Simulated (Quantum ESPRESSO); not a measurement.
# Simulated XPS, UPS and emission spectra of Ta2N, part 5 of 13

Wanted: projected DOS of Ta2N, weighted into photoemission and X-ray emission spectra, at several levels of theory.

Quantum ESPRESSO 7.5; DFT, PBE, plane waves, ultrasoft GBRV pseudopotentials, scalar-relativistic (the session's first sound run).

So far. Step 2 (The base run: self-consistent run): The run ends at a pressure of -2.96 GPa, with forces up to 0.091 eV/Å. Step 4 (Projected DOS and spectra): At the Fermi level the DOS is 1.15 states/eV a cell, and on the broadened curves Ta 5d holds 89 % of the total there.

## Step 5: The base run: bands (continued)

The electronic bands at the labelled points (eV, zero at the Fermi level; # counts the bands kept):

| point | up #6 | up #7 | up #8 | up #9 | down #6 | down #7 | down #8 | down #9 |
| --- | --- | --- | --- | --- | --- | --- | --- | --- |
| Γ | -0.20 | -0.20 | 0.29 | 0.31 | -0.20 | -0.20 | 0.29 | 0.31 |
| halfway | -1.68 | 0.16 | 1.09 | 1.42 | -1.68 | 0.16 | 1.09 | 1.42 |
| M | -1.36 | 1.79 | 1.90 | 3.72 | -1.36 | 1.79 | 1.90 | 3.72 |
| halfway | -2.04 | 1.35 | 1.90 | 3.00 | -2.04 | 1.35 | 1.90 | 3.00 |
| K | -2.69 | 1.29 | 1.29 | 2.97 | -2.69 | 1.29 | 1.29 | 2.97 |
| halfway | -1.94 | 0.25 | 1.08 | 2.33 | -1.94 | 0.25 | 1.08 | 2.33 |
| Γ | -0.20 | -0.20 | 0.29 | 0.31 | -0.20 | -0.20 | 0.29 | 0.31 |
| halfway | -0.73 | -0.73 | 0.95 | 0.95 | -0.73 | -0.73 | 0.95 | 0.95 |
| A | -1.08 | -1.08 | 1.79 | 1.92 | -1.08 | -1.08 | 1.79 | 1.92 |
| halfway | -1.91 | 0.17 | 0.71 | 1.69 | -1.91 | 0.17 | 0.71 | 1.69 |
| L | -2.10 | -0.25 | 0.75 | 3.31 | -2.10 | -0.25 | 0.75 | 3.31 |
| halfway | -1.49 | -1.18 | 2.03 | 2.05 | -1.49 | -1.18 | 2.03 | 2.05 |
| H | -1.90 | 0.66 | 0.79 | 0.79 | -1.90 | 0.66 | 0.79 | 0.79 |
| halfway | -2.10 | -0.25 | 0.87 | 1.16 | -2.10 | -0.25 | 0.87 | 1.16 |
| A | -1.08 | -1.08 | 1.79 | 1.92 | -1.08 | -1.08 | 1.79 | 1.92 |
| jump to L | -2.10 | -0.25 | 0.75 | 3.31 | -2.10 | -0.25 | 0.75 | 3.31 |
| halfway | -1.68 | 0.75 | 1.31 | 3.32 | -1.68 | 0.75 | 1.31 | 3.32 |
| M | -1.36 | 1.79 | 1.90 | 3.72 | -1.36 | 1.79 | 1.90 | 3.72 |
| jump to H | -1.90 | 0.66 | 0.79 | 0.79 | -1.90 | 0.66 | 0.79 | 0.79 |
| halfway | -2.33 | 1.14 | 1.14 | 1.71 | -2.33 | 1.14 | 1.14 | 1.71 |
| K | -2.69 | 1.29 | 1.29 | 2.97 | -2.69 | 1.29 | 1.29 | 2.97 |

Of the bands kept, 2 cross the Fermi level on this path, both spins counted.

## Step 6: With spin–orbit coupling: self-consistent run

This step: DFT, PBE, plane waves, norm-conserving PseudoDojo pseudopotentials, with spin-orbit coupling (Quantum ESPRESSO 7.5).

Spin–orbit coupling splits and shifts levels of heavy atoms, so the bands are solved again with spinors.

File scf.in:

```
&control
  calculation = 'scf'
  prefix = 'pes'
  outdir = './tmp'
  pseudo_dir = './pp'
  tprnfor = .true.
  tstress = .true.
/
&system
  ibrav = 0
  nat = 3
  ntyp = 3
  ecutwfc = 84.0
  ecutrho = 336.0
  occupations = 'smearing'
  nbnd = 52
  smearing = 'fd'
  degauss = 0.00367
  starting_magnetization(1) = 0.046
  starting_magnetization(2) = -0.046
  noncolin = .true.
  lspinorb = .true.
/
&electrons
  conv_thr = 1.8e-08
  mixing_beta = 0.3
  electron_maxstep = 120
/
ATOMIC_SPECIES
Ta 180.9479 Ta.upf
Ta1 180.9479 Ta.upf
N 14.0070 N.upf
CELL_PARAMETERS angstrom
 3.112861506 0.000000000 0.000000000
 -1.556430753 2.695817143 0.000000000
 0.000000000 0.000000000 4.869841000
ATOMIC_POSITIONS crystal
Ta 0.333333333 0.666666667 0.254711000
Ta1 0.666666667 0.333333333 0.745289000
N 0.000000000 0.000000000 0.000000000
K_POINTS automatic
12 12 8 0 0 0
```

Started as:

```sh
> OMP_NUM_THREADS=1 mpirun -n 4 pw.x -nk 4 -in scf.in > scf.out
```

Log:

```text
[banner, memory and clock lines left out]
Program PWSCF v.7.5 starts

          URL

     Fixed quantization axis for GGA:     0.000000    0.000000    1.000000
     Message from routine setup:
     using ibrav=0 with symmetry is DISCOURAGED, use correct ibrav instead

     G-vector sticks info

     bravais-lattice index     =            0
     lattice parameter (alat)  =       5.8825  a.u.
     unit-cell volume          =     275.7793 (a.u.)^3
     number of atoms/cell      =            3
     number of atomic types    =            3
     number of electrons       =        31.00
     number of Kohn-Sham states=           52
     kinetic-energy cutoff     =      84.0000  Ry
     charge density cutoff     =     336.0000  Ry
     scf convergence threshold =      1.8E-08
     mixing beta               =       0.3000
     number of iterations used =            8  plain     mixing
     Exchange-correlation= PBE
                           (   1   4   3   4   0   0   0)
     Noncollinear calculation with spin-orbit

     celldm(1)=   5.882456  celldm(2)=   0.000000  celldm(3)=   0.000000
     celldm(4)=   0.000000  celldm(5)=   0.000000  celldm(6)=   0.000000

     crystal axes: (cart. coord. in units of alat)
               a(1) = (   1.000000   0.000000   0.000000 )
               a(2) = (  -0.500000   0.866025   0.000000 )
               a(3) = (   0.000000   0.000000   1.564426 )

     reciprocal axes: (cart. coord. in units 2 pi/alat)
               b(1) = (  1.000000  0.577350 -0.000000 )
               b(2) = (  0.000000  1.154701  0.000000 )
               b(3) = (  0.000000 -0.000000  0.639212 )

     PseudoPot. # 1 for Ta read from file:
     ./pp/Ta.upf
     Pseudo is Norm-conserving + core correction, Zval = 13.0
     Generated using ONCVPSP code by D. R. Hamann
     Using radial grid of 1484 points, 14 beta functions with:
                l(1) =   0
                l(2) =   0
                l(3) =   1
                l(4) =   1
                l(5) =   1
                l(6) =   1
                l(7) =   2
                l(8) =   2
                l(9) =   2
               l(10) =   2
               l(11) =   3
               l(12) =   3
               l(13) =   3
               l(14) =   3

     PseudoPot. # 2 for Ta read from file:
     ./pp/Ta.upf
     Pseudo is Norm-conserving + core correction, Zval = 13.0
     Generated using ONCVPSP code by D. R. Hamann
     Using radial grid of 1484 points, 14 beta functions with:
                l(1) =   0
                l(2) =   0
[...]
l(13) =   3
               l(14) =   3

     PseudoPot. # 3 for N  read from file:
     ./pp/N.upf
     Pseudo is Norm-conserving + core correction, Zval =  5.0
     Generated using ONCVPSP code by D. R. Hamann
     Using radial grid of 1058 points,  6 beta functions with:
                l(1) =   0
                l(2) =   0
                l(3) =   1
                l(4) =   1
                l(5) =   1
                l(6) =   1

     atomic species   valence    mass     pseudopotential
     Ta               13.00   180.94790     Ta( 1.00)
     Ta1              13.00   180.94790     Ta( 1.00)
     N                 5.00    14.00700     N ( 1.00)

      6 Sym. Ops. (no inversion) found

   Cartesian axes

     site n.     atom                  positions (alat units)
         1        Ta     tau(   1) = (  -0.0000000   0.5773503   0.3984765  )
         2        Ta1    tau(   2) = (   0.5000000   0.2886751   1.1659494  )
         3        N      tau(   3) = (   0.0000000   0.0000000   0.0000000  )

     number of k points=   212  Fermi-Dirac smearing, width (Ry)=  0.0037

     Number of k-points >= 100: set verbosity='high' to print them.

     Dense  grid:    28721 G-vectors     FFT dimensions: (  36,  36,  54)

     Generating pointlists ...
     new r_m :   0.2894 (alat units)  1.7022 (a.u.) for type    1
     new r_m :   0.2894 (alat units)  1.7022 (a.u.) for type    2
     new r_m :   0.2894 (alat units)  1.7022 (a.u.) for type    3

     Initial potential from superposition of free atoms

     starting charge      30.9981, renormalised to      31.0000

     atom number    1 relative position :   -0.0000   0.5774   0.3985
     charge :     8.929176  (integrated on a sphere of radius 0.289)
     magnetization :          0.000000    0.000000    0.399837
     magnetization/charge:    0.000000    0.000000    0.044779
     polar coord.: r, theta, phi [deg] :     0.399837    0.000000  360.000000

     atom number    2 relative position :    0.5000   0.2887   1.1659
     charge :     8.929176  (integrated on a sphere of radius 0.289)
     magnetization :          0.000000    0.000000   -0.399837
     magnetization/charge:    0.000000    0.000000   -0.044779
     polar coord.: r, theta, phi [deg] :     0.399837  180.000000  360.000000

     atom number    3 relative position :    0.0000   0.0000   0.0000
     charge :     4.602961  (integrated on a sphere of radius 0.289)
     magnetization :          0.000000    0.000000    0.000000
     magnetization/charge:    0.000000    0.000000    0.000000
     polar coord.: r, theta, phi [deg] :     0.000000  360.000000  360.000000

     Starting wfcs are   48 randomized atomic wfcs +    4 random wfcs

     per-process dynamical memory:   361.6 Mb

     Self-consistent Calculation

     iteration #  1     ecut=    84.00 Ry     beta= 0.30
     Davidson diagonalization with overlap
     ethr =  1.00E-02,  avg # of iterations =  4.9

     total energy              =    -281.76884954 Ry
     estimated scf accuracy    <       0.48020738 Ry

     total magnetization       =     0.00    -0.00     0.00 Bohr mag/cell
     absolute magnetization    =     0.23 Bohr mag/cell

     iteration #  2     ecut=    84.00 Ry     beta= 0.30
     Davidson diagonalization with overlap
     ethr =  1.55E-03,  avg # of iterations =  1.9

     total energy              =    -281.85462245 Ry
     estimated scf accuracy    <       0.05028430 Ry

     total magnetization       =    -0.00     0.00    -0.00 Bohr mag/cell
     absolute magnetization    =     0.21 Bohr mag/cell

     iteration #  3     ecut=    84.00 Ry     beta= 0.30
     Davidson diagonalization with overlap
     ethr =  1.62E-04,  avg # of iterations =  3.4

     total energy              =    -281.86041769 Ry
     estimated scf accuracy    <       0.01020915 Ry

     total magnetization       =    -0.00     0.00     0.00 Bohr mag/cell
     absolute magnetization    =     0.18 Bohr mag/cell

     iteration #  4     ecut=    84.00 Ry     beta= 0.30
     Davidson diagonalization with overlap
     ethr =  3.29E-05,  avg # of iterations =  3.3

     total energy              =    -281.86131931 Ry
     estimated scf accuracy    <       0.00223948 Ry

     total magnetization       =    -0.00    -0.00    -0.00 Bohr mag/cell
     absolute magnetization    =     0.13 Bohr mag/cell

     iteration #  5     ecut=    84.00 Ry     beta= 0.30
     Davidson diagonalization with overlap
     ethr =  7.22E-06,  avg # of iterations =  3.4

     total energy              =    -281.86160057 Ry
     estimated scf accuracy    <       0.00012240 Ry

     total magnetization       =     0.00    -0.00     0.00 Bohr mag/cell
     absolute magnetization    =     0.07 Bohr mag/cell

     iteration #  6     ecut=    84.00 Ry     beta= 0.30
     Davidson diagonalization with overlap
     ethr =  3.95E-07,  avg # of iterations =  3.0

     total energy              =    -281.86163997 Ry
     estimated scf accuracy    <       0.00002174 Ry

     total magnetization       =     0.00    -0.00    -0.00 Bohr mag/cell
     absolute magnetization    =     0.03 Bohr mag/cell

     iteration #  7     ecut=    84.00 Ry     beta= 0.30
     Davidson diagonalization with overlap
     ethr =  7.01E-08,  avg # of iterations =  1.8

     total energy              =    -281.86165197 Ry
     estimated scf accuracy    <       0.00000427 Ry

     total magnetization       =    -0.00    -0.00    -0.00 Bohr mag/cell
     absolute magnetization    =     0.03 Bohr mag/cell

     iteration #  8     ecut=    84.00 Ry     beta= 0.30
     Davidson diagonalization with overlap
     ethr =  1.38E-08,  avg # of iterations =  2.0

     total energy              =    -281.86166027 Ry
     estimated scf accuracy    <       0.00000034 Ry

     total magnetization       =    -0.00    -0.00     0.00 Bohr mag/cell
     absolute magnetization    =     0.01 Bohr mag/cell

     iteration #  9     ecut=    84.00 Ry     beta= 0.30
     Davidson diagonalization with overlap
     ethr =  1.10E-09,  avg # of iterations =  2.2

     total energy              =    -281.86166091 Ry
     estimated scf accuracy    <       0.00000013 Ry

     total magnetization       =     0.00     0.00     0.00 Bohr mag/cell
     absolute magnetization    =     0.00 Bohr mag/cell

     iteration # 10     ecut=    84.00 Ry     beta= 0.30
     Davidson diagonalization with overlap
     ethr =  4.07E-10,  avg # of iterations =  2.0

     total energy              =    -281.86166099 Ry
     estimated scf accuracy    <       0.00000006 Ry

     total magnetization       =     0.00     0.00     0.00 Bohr mag/cell
     absolute magnetization    =     0.00 Bohr mag/cell

     iteration # 11     ecut=    84.00 Ry     beta= 0.30
     Davidson diagonalization with overlap
     ethr =  2.07E-10,  avg # of iterations =  2.0

     atom number    1 relative position :   -0.0000   0.5774   0.3985
     charge :     8.735995  (integrated on a sphere of radius 0.289)
     magnetization :         -0.000000    0.000000    0.000044
     magnetization/charge:   -0.000000    0.000000    0.000005
     polar coord.: r, theta, phi [deg] :     0.000044    0.000000  360.000000

     atom number    2 relative position :    0.5000   0.2887   1.1659
     charge :     8.735995  (integrated on a sphere of radius 0.289)
     magnetization :          0.000000   -0.000000   -0.000043
     magnetization/charge:    0.000000   -0.000000   -0.000005
     polar coord.: r, theta, phi [deg] :     0.000043  180.000000  360.000000

     atom number    3 relative position :    0.0000   0.0000   0.0000
     charge :     4.932317  (integrated on a sphere of radius 0.289)
     magnetization :          0.000000    0.000000   -0.000000
     magnetization/charge:    0.000000    0.000000   -0.000000
     polar coord.: r, theta, phi [deg] :     0.000000  180.000000  360.000000

     End of self-consistent calculation

     Number of k-points >= 100: set verbosity='high' to print the bands.

     the Fermi energy is    19.4191 ev

!    total energy              =    -281.86166103 Ry
     estimated scf accuracy    <          3.1E-09 Ry
     smearing contrib. (-TS)   =      -0.00066532 Ry
     internal energy E=F+TS    =    -281.86099571 Ry

     The total energy is F=E-TS. E is the sum of the following terms:
     one-electron contribution =     -32.43365845 Ry
     hartree contribution      =      33.07571941 Ry
     xc contribution           =     -65.55751359 Ry
     ewald contribution        =    -216.94554309 Ry

     total magnetization       =    -0.00     0.00    -0.00 Bohr mag/cell
     absolute magnetization    =     0.00 Bohr mag/cell

     convergence has been achieved in  11 iterations

     Forces acting on atoms (cartesian axes, Ry/au):

     atom    1 type  1   force =     0.00000000    0.00000000   -0.00387879
     atom    2 type  2   force =     0.00000000    0.00000000    0.00387864
     atom    3 type  3   force =     0.00000000    0.00000000    0.00000015

     Total force =     0.005485     Total SCF correction =     0.000191

     Computing stress (Cartesian axis) and pressure

          total   stress  (Ry/bohr**3)                   (kbar)     P=      -13.07
  -0.00011581   0.00000000   0.00000000          -17.04        0.00        0.00
   0.00000000  -0.00011581  -0.00000000            0.00      -17.04       -0.00
   0.00000000  -0.00000000  -0.00003490            0.00       -0.00       -5.13

     XML data file, charge density, pseudopotentials, collected wavefunctions

                                        0.00s GPU  (    2213 calls)
```

The job ended after 6.5 min (4 MPI ranks of Arm Neoverse V2, shared host).

Numbers from this step:

```yaml
free_energy: -3834.9233 eV
fermi_energy: 19.42 eV
pressure: -1.307 GPa
```

The run ends at a pressure of -1.31 GPa, with forces up to 0.100 eV/Å.

[end of part 5 of 13]

[Logs are printed without paths, hosts, clocks, repeated set-up lines and the standing remarks that a program may print on its own settings, such as how far it seeks lower states.]

[Hosts, paths, dates, database ids (printed as entryN), source tags and the programs' standing remarks are cut or masked in the printed files.]

[Maps of the electrostatic potential energy from the unnamed code leave out the sawtooth potential of an applied field or a dipole correction, so their vacuum need not be flat; work functions include it.]

[Peak lists hold at most the 14 tallest peaks of each spectrum; further lines can be left out.]
